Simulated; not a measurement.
# LaGaS3 (model cell, started as cubic perovskite with Ga in the octahedra), mode at q = (-0.5, -0.5, -0.5) of 185.0i cm⁻¹, pattern of space group no. 167: energy from the parent against largest atomic shift, fitted and tested on a withheld row

System: LaGaS3 (model cell, started as cubic perovskite with Ga in the octahedra), mode at q = (-0.5, -0.5, -0.5) of 185.0i cm⁻¹, pattern of space group no. 167, 2 La, 2 Ga and 6 S in the cell. Cell as run: a = 6.617, b = 6.617, c = 6.617 Å, angles 90.0, 60.0, 60.0°, 10 atoms. From the study “What LaGaS3 (model cell, started as cubic perovskite with Ga in the octahedra) distorts into”.

Method: DFT PBEsol, scalar-relativistic, plane waves, PAW; PAW set soft_1. Settings shared by all rows: cutoff 420 eV. Each path keeps the symmetry of its pattern, so a lower phase may lie along a pattern not tried. Spin-orbit coupling is left out, which can matter for the heavy elements here. A phonon run warned that its eigensolver left some bands unconverged in a pass. The starting cell was built on a prototype and not taken from a measurement, so the phase need not exist.

Computed values, one withheld:

| largest atomic shift (Å) | energy from the parent (meV/atom) |
| --- | --- |
| 0 | 0.0 |
| 0.04 | -2.0 |
| 0.08 | ? |
| 0.14 | -23.9 |
| 0.22 | -54.3 |
| 0.32 | -97.2 |
| 0.45 | -141.0 |
| 0.6 | -137.8 |

Fit the rows given and predict the energy from the parent at largest atomic shift = 0.08 Å.

**Law.** Measured from the parent, where it is zero, the energy is expanded in even powers of the amplitude, as for a mode whose two signs are alike. In symbols, E = c2 u² + c4 u⁴ + c6 u⁶, with energy from the parent in meV/atom.

**Fit.** Least squares on 6 rows gives c2 = -1267.19, c4 = 3294.48 and c6 = -2327.55.

| largest atomic shift (Å) | computed | fit | computed − fit |
| --- | --- | --- | --- |
| 0.04 | -2.0 | -2.02 | 0.02 |
| 0.14 | -23.9 | -23.59 | -0.31 |
| 0.22 | -54.3 | -53.88 | -0.42 |
| 0.32 | -97.2 | -97.71 | 0.51 |
| 0.45 | -141.0 | -140.84 | -0.16 |
| 0.6 | -137.8 | -137.82 | 0.02 |

The quadratic term is negative, so the parent is unstable along this mode; the fit's minimum lies at u = 0.519 Å, 148 meV/atom down.

**Prediction.** At largest atomic shift = 0.08 Å the law predicts -7.98 meV/atom. The computed value is -8.0 meV/atom, within one unit of its last digit of the prediction. The row lies between fitted rows, so this is an interpolation. The miss is of the size of the rounding of the printed values.

Measured cost of this study's runs, whether or not they are used above (PBEsol, LaGaS3, cutoff 420 eV), all on 8 threads of Arm Neoverse V1, shared host:

| run | atoms | k-mesh | q-mesh | runs | wall time |
| --- | --- | --- | --- | --- | --- |
| SCF | 5 | 4×4×4 | – | 1 | 0.73 s |
| cell relaxation | 5 | 8×8×8 | – | 3 | 2.5 to 5.4 s each |
| SCF | 5 | 8×8×8 | – | 1 | 1.3 s |
| DFPT phonons | 5 | 8×8×8 | – | 1 | 30 s |
| DFPT phonons | 5 | 8×8×8 | 4×4×4 | 1 | 11 min |
| SCF | 10 | 8×8×8 | – | 16 | 3.9 to 12 s each |
| cell relaxation | 10 | 8×8×8 | – | 2 | 28 to 54 s each |
| DFPT phonons | 10 | 8×8×8 | – | 1 | 16 min |

[Hosts, paths, dates, database ids (printed as entryN), source tags and the programs' standing remarks are cut or masked in the printed files.]
